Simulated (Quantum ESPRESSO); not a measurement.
# 1T-PtSSe, 2 layers, AA stacking: a series in the field along the normal, part 2 of 4

Wanted: a table for 1T-PtSSe, 2 layers, AA stacking against the field along the normal, and what can be fitted to it.

Quantum ESPRESSO 7.5; plane-wave DFT, PBE, GBRV ultrasoft pseudopotentials.

So far. Step 2 (Variable-cell relaxation of the reference):  The last row is no step: it is a fresh SCF in the final cell with a new plane-wave basis, +0 meV from the row before.

## (3) Self-consistent run, 0 V/Å

The self-consistent run of this member.

Level of this step: plane-wave DFT, PBE, GBRV ultrasoft pseudopotentials (Quantum ESPRESSO 7.5).

m0.scf.in

```
&control
  prefix = 'm0.scf'
  outdir = './out'
  pseudo_dir = './pseudo'
  calculation = 'scf'
  tprnfor = .true.
  tefield = .true.
  dipfield = .true.
/
&system
  ibrav = 0
  nat = 6
  ntyp = 3
  ecutwfc = 40
  ecutrho = 200
  occupations = 'smearing'
  smearing = 'fd'
  degauss = 0.002
  edir = 3
  emaxpos = 0.97
  eopreg = 0.04
  eamp = 0.0
  nbnd = 34
/
&electrons
  conv_thr = 1e-09
  mixing_beta = 0.4
  electron_maxstep = 120
  mixing_mode = 'plain'
/
ATOMIC_SPECIES
  Se  78.9710  se_pbe_v1.uspp.F.UPF
  Pt  195.0840  pt_pbe_v1.4.uspp.F.UPF
  S   32.0600  s_pbe_v1.4.uspp.F.UPF
CELL_PARAMETERS angstrom
  3.64745063900000 0.00000000000000 0.00000000000000
  -1.82372531900000 3.15878491200000 0.00000000000000
  0.00000000000000 0.00000000000000 24.44481529400000
ATOMIC_POSITIONS crystal
  Se  0.666666666700 0.333333333300 0.349423112100
  Pt  0.000000000000 0.000000000000 0.404610388400
  S   0.333333333300 0.666666666700 0.453220490700
  Se  0.666666666700 0.333333333300 0.549723202600
  Pt  0.000000000000 0.000000000000 0.603482801200
  S   0.333333333300 0.666666666700 0.653185158700
K_POINTS automatic
  12 12 1 0 0 0
```

The run is started by

```
$ OMP_NUM_THREADS=1 mpirun -n 4 pw.x -nk 4 -in m0.scf.in > m0.scf.out
```

Output:

```text
[banner, memory and clock lines left out]
Program PWSCF v.7.5 starts
[citation notice left out]

[...]
bravais-lattice index     =            0
     lattice parameter (alat)  =       6.8927  a.u.
     unit-cell volume          =    1900.6093 (a.u.)^3
     number of atoms/cell      =            6
     number of atomic types    =            3
     number of electrons       =        56.00
     number of Kohn-Sham states=           34
     kinetic-energy cutoff     =      40.0000  Ry
     charge density cutoff     =     200.0000  Ry
     scf convergence threshold =      1.0E-09
     mixing beta               =       0.4000
     number of iterations used =            8  plain     mixing
     Exchange-correlation=  SLA  PW   PBX  PBC
                           (   1   4   3   4   0   0   0)

[...]
PseudoPot. # 1 for Se read from file:
     ./pseudo/se_pbe_v1.uspp.F.UPF
     Pseudo is Ultrasoft + core correction, Zval =  6.0
     Generated by new atomic code, or converted to UPF format
     Using radial grid of  877 points,  6 beta functions with:
                l(1) =   0
                l(2) =   0
                l(3) =   1
                l(4) =   1
                l(5) =   2
                l(6) =   2
     Q(r) pseudized with  8 coefficients,  rinner =    1.300   1.300   1.300
                                                       1.300   1.300

     PseudoPot. # 2 for Pt read from file:
     ./pseudo/pt_pbe_v1.4.uspp.F.UPF
     Pseudo is Ultrasoft + core correction, Zval = 16.0
     Generated by new atomic code, or converted to UPF format
     Using radial grid of  985 points,  6 beta functions with:
                l(1) =   0
                l(2) =   0
                l(3) =   1
                l(4) =   1
                l(5) =   2
                l(6) =   2
     Q(r) pseudized with  8 coefficients,  rinner =    1.300   1.300   1.300
                                                       1.300   1.300

     PseudoPot. # 3 for S  read from file:
     ./pseudo/s_pbe_v1.4.uspp.F.UPF
     Pseudo is Ultrasoft + core correction, Zval =  6.0
     Generated by new atomic code, or converted to UPF format
     Using radial grid of  907 points,  6 beta functions with:
                l(1) =   0
                l(2) =   0
                l(3) =   1
                l(4) =   1
                l(5) =   2
                l(6) =   2
     Q(r) pseudized with  8 coefficients,  rinner =    1.300   1.300   1.300
                                                       1.300   1.300

     atomic species   valence    mass     pseudopotential
     Se                6.00    78.97100     Se( 1.00)
     Pt               16.00   195.08400     Pt( 1.00)
     S                 6.00    32.06000     S ( 1.00)

     No symmetry found

[...]
number of k points=    74  Fermi-Dirac smearing, width (Ry)=  0.0020
[...]
Dense  grid:    90843 G-vectors     FFT dimensions: (  32,  32, 216)

     Smooth grid:    64853 G-vectors     FFT dimensions: (  27,  27, 192)

     Initial potential from superposition of free atoms

     starting charge      54.9998, renormalised to      56.0000

     negative rho (up, down):  3.694E-01 0.000E+00

     Adding external electric field

     Computed dipole along edir(3) :
        Dipole                0.0534 Ry au,          0.1358 Debye
        Dipole field          0.0004 Ry au,

        Potential amp.       -0.0313 Ry
        Total length         44.3462 bohr

     Starting wfcs are   40 randomized atomic wfcs

     per-process dynamical memory:   142.1 Mb

     Self-consistent Calculation

     iteration #  1     ecut=    40.00 Ry     beta= 0.40
     Davidson diagonalization with overlap
     ethr =  1.00E-02,  avg # of iterations =  4.2

     negative rho (up, down):  3.464E-01 0.000E+00

     Adding external electric field

     Computed dipole along edir(3) :
        Dipole               -0.3029 Ry au,         -0.7699 Debye
        Dipole field         -0.0020 Ry au,

        Potential amp.        0.1776 Ry
        Total length         44.3462 bohr

     total energy              =    -555.44047949 Ry
     estimated scf accuracy    <       4.09235648 Ry

     iteration #  2     ecut=    40.00 Ry     beta= 0.40
[...]
negative rho (up, down):  3.494E-01 0.000E+00

[...]
Dipole                1.7437 Ry au,          4.4321 Debye
[...]
total energy              =    -555.85742401 Ry
     estimated scf accuracy    <       5.38948179 Ry

     iteration #  3     ecut=    40.00 Ry     beta= 0.40
[...]
negative rho (up, down):  3.496E-01 0.000E+00

[...]
Dipole               -0.2696 Ry au,         -0.6852 Debye
[...]
total energy              =    -552.56133804 Ry
     estimated scf accuracy    <     221.08310138 Ry

     iteration #  4     ecut=    40.00 Ry     beta= 0.40
[...]
negative rho (up, down):  3.483E-01 0.000E+00

[...]
Dipole               -0.2591 Ry au,         -0.6587 Debye
[...]
total energy              =    -556.91505013 Ry
     estimated scf accuracy    <       0.17645972 Ry

     iteration #  5     ecut=    40.00 Ry     beta= 0.40
[...]
negative rho (up, down):  3.462E-01 0.000E+00

[...]
Dipole               -0.2297 Ry au,         -0.5839 Debye
[...]
total energy              =    -556.93480365 Ry
     estimated scf accuracy    <       0.05813367 Ry

     iteration #  6     ecut=    40.00 Ry     beta= 0.40
[...]
negative rho (up, down):  3.450E-01 0.000E+00

[...]
Dipole               -0.1638 Ry au,         -0.4163 Debye
[...]
total energy              =    -556.93708732 Ry
     estimated scf accuracy    <       0.04925143 Ry

[...]
iteration # 15     ecut=    40.00 Ry     beta= 0.40
[...]
negative rho (up, down):  3.438E-01 0.000E+00

[...]
Dipole               -0.1322 Ry au,         -0.3360 Debye
[...]
total energy              =    -556.94286690 Ry
     estimated scf accuracy    <       0.00000003 Ry

     iteration # 16     ecut=    40.00 Ry     beta= 0.40
[...]
negative rho (up, down):  3.438E-01 0.000E+00

[...]
Dipole               -0.1321 Ry au,         -0.3359 Debye
[...]
total energy              =    -556.94286690 Ry
     estimated scf accuracy    <          4.5E-09 Ry

     iteration # 17     ecut=    40.00 Ry     beta= 0.40
[...]
negative rho (up, down):  3.438E-01 0.000E+00

[...]
Dipole               -0.1321 Ry au,         -0.3359 Debye
[...]
total energy              =    -556.94286691 Ry
     estimated scf accuracy    <          1.0E-09 Ry

     iteration # 18     ecut=    40.00 Ry     beta= 0.40
[...]
negative rho (up, down):  3.438E-01 0.000E+00

[...]
Dipole               -0.1322 Ry au,         -0.3361 Debye
[...]
End of self-consistent calculation

          k = 0.0000 0.0000 0.0000 (  8031 PWs)   bands (ev):

   -52.3981 -52.3981 -52.3265 -52.0291 -52.0291 -51.9535 -13.8562 -13.3487
   -11.8574 -11.1078  -5.1759  -4.9899  -4.9899  -4.5990  -4.5990  -4.0839
    -2.4954  -2.4954  -2.1186  -2.1186  -0.9473  -0.8085  -0.0295   0.0965
     0.0965   0.5763   0.5763   1.1832   3.2653   3.2653   3.9006   3.9006
     5.1879   5.7681

          k = 0.0000 0.0962 0.0000 (  8008 PWs)   bands (ev):

   -52.3991 -52.3983 -52.3263 -52.0301 -52.0294 -51.9534 -13.7759 -13.2714
   -11.8539 -11.1300  -5.1510  -5.0004  -4.9410  -4.5545  -4.5489  -3.9999
    -2.6171  -2.5612  -2.2389  -2.1835  -1.0809  -0.8412  -0.3996   0.0637
     0.1190   0.5999   0.6516   1.4109   2.8514   3.1370   3.4584   3.8071
     5.3608   6.1051

[...]
the Fermi energy is     1.6338 ev

!    total energy              =    -556.94286691 Ry
     estimated scf accuracy    <          3.8E-10 Ry
     smearing contrib. (-TS)   =      -0.00000131 Ry
     internal energy E=F+TS    =    -556.94286560 Ry

     The total energy is F=E-TS. E is the sum of the following terms:
     one-electron contribution =   -3077.90431566 Ry
     hartree contribution      =    1550.01368461 Ry
     xc contribution           =    -190.03263592 Ry
     ewald contribution        =    1160.98028574 Ry
     electric field correction =       0.00011564 Ry

     convergence has been achieved in  18 iterations

     negative rho (up, down):  3.438E-01 0.000E+00

     Forces acting on atoms (cartesian axes, Ry/au):

     atom    1 type  1   force =     0.00000000    0.00000006   -0.00464135
     atom    2 type  2   force =     0.00000002   -0.00000004   -0.00414070
     atom    3 type  3   force =    -0.00000004    0.00000000   -0.00121311
     atom    4 type  1   force =    -0.00000001   -0.00000001    0.00202861
     atom    5 type  2   force =     0.00000004    0.00000000    0.00430772
     atom    6 type  3   force =    -0.00000001   -0.00000002    0.00365883

     Total force =     0.008730     Total SCF correction =     0.000112

[...]
```

Run time: 7.2 min. Hardware: 4 MPI ranks of Arm Neoverse N1, shared host; peak memory 0.99 GiB; 29 min of CPU time.

Read from the output:

| Item | Value |
| --- | --- |
| free energy | -7577.5937 eV |
| Fermi energy | 1.634 eV |
| dipole along the normal | -0.06997 e·Å |
| valence top, on the run's zero | 1.411 eV |
| conduction bottom, on the run's zero | 1.820 eV |
| gap by band count | 0.4096 eV |

## (4) Electrostatic potential, 0 V/Å

plot_num = 11 writes the bare and Hartree potential, from which vacuum levels or, in a crystal, the mean potential are read.

m0.pot.in

```
&inputpp
  prefix = 'm0.scf'
  outdir = './out'
  filplot = 'm0.pot.dat'
  plot_num = 11
/
```

The run is started by

```
$ OMP_NUM_THREADS=1 mpirun -n 4 pp.x -in m0.pot.in > m0.pot.out
```

Output:

```text
[banner, memory and clock lines left out]
Program POST-PROC v.7.5 starts

          URL

     ./out/m0.scf.save/

     IMPORTANT: XC functional enforced from input :
     Exchange-correlation= PBE
                           (   1   4   3   4   0   0   0)
     Any further DFT definition will be discarded
     Please, verify this is what you really want

     negative rho (up, down):  3.438E-01 0.000E+00

     Adding external electric field

     Computed dipole along edir(3) :
        Dipole               -0.1322 Ry au,         -0.3361 Debye
        Dipole field         -0.0009 Ry au,

        Potential amp.        0.0776 Ry
        Total length         44.3462 bohr

     Calling punch_plot, plot_num =  11

     Adding external electric field

     Computed dipole along edir(3) :
        Dipole               -0.1322 Ry au,         -0.3361 Debye
        Dipole field         -0.0009 Ry au,

        Potential amp.        0.0776 Ry
        Total length         44.3462 bohr

     Writing data to file  m0.pot.dat
     Message from routine chdens:
     namelist plot not found or invalid, exiting
```

Elapsed: 1.9 s, on 4 MPI ranks; peak memory 0.11 GiB; 7 s of CPU time.

Read from the output:

| Item | Value |
| --- | --- |
| slope of the potential above | 3.68e-5 eV/Å |
| upper vacuum line continued to the top atoms, over the valence top | 5.747 eV |
| slope of the potential below | -3.61e-5 eV/Å |
| lower vacuum line continued to the bottom atoms, over the valence top | 4.648 eV |
| vacuum level at the upper face over the valence top of the mesh | 5.747 eV |
| vacuum level at the lower face over the valence top of the mesh | 4.648 eV |

The potential energy, planar mean oscillates, so the rows of the table below give means over windows of 1 Å about each position, cut where the curve ends. Its maxima inside the range that stand out by 2 % of the span (Å: eV): 9.2: -8.40, 10.6: -9.62, 12.2: 2.75, 14.0: -8.79, 15.5: -8.64, 23.0: 5.75. Its minima: 8.6: -13.6, 10.0: -14.5, 11.0: -10.8, 13.5: -13.5, 14.7: -14.2, 15.8: -10.1.

Electrostatic potential energy of an electron, with the sawtooth; zero at the highest filled level of the SCF mesh. Table of potential energy, planar mean by z; means over each step:

z (Å), potential energy, planar mean (eV) and a bar from the least value:
```
        0        4.7 ############################
        1        4.6 ############################
        2        4.6 ############################
        3        4.6 ############################
        4        4.6 ############################
        5        4.6 ############################
        6        4.6 ############################
        7        3.9 ###########################
        8       -4.9 #############
        9      -10.8 ####
       10      -13.1 
       11       -9.3 ######
       12        1.0 ######################
       13       -6.3 ###########
       14      -10.9 ####
       15      -12.2 ##
       16       -7.9 ########
       17        3.4 ##########################
       18        5.6 ##############################
       19        5.7 ##############################
       20        5.7 ##############################
       21        5.7 ##############################
       22        5.7 ##############################
       23        5.7 ##############################
       24        5.5 ##############################
```

[end of part 2 of 4]

[Logs are printed without paths, hosts, clocks, repeated set-up lines and the standing remarks that a program may print on its own settings, such as how far it seeks lower states.]

[Hosts, paths, dates, database ids (printed as entryN), source tags and the programs' standing remarks are cut or masked in the printed files.]

[Maps of the electrostatic potential energy from the unnamed code leave out the sawtooth potential of an applied field or a dipole correction, so their vacuum need not be flat; planar profiles and work functions include it.]
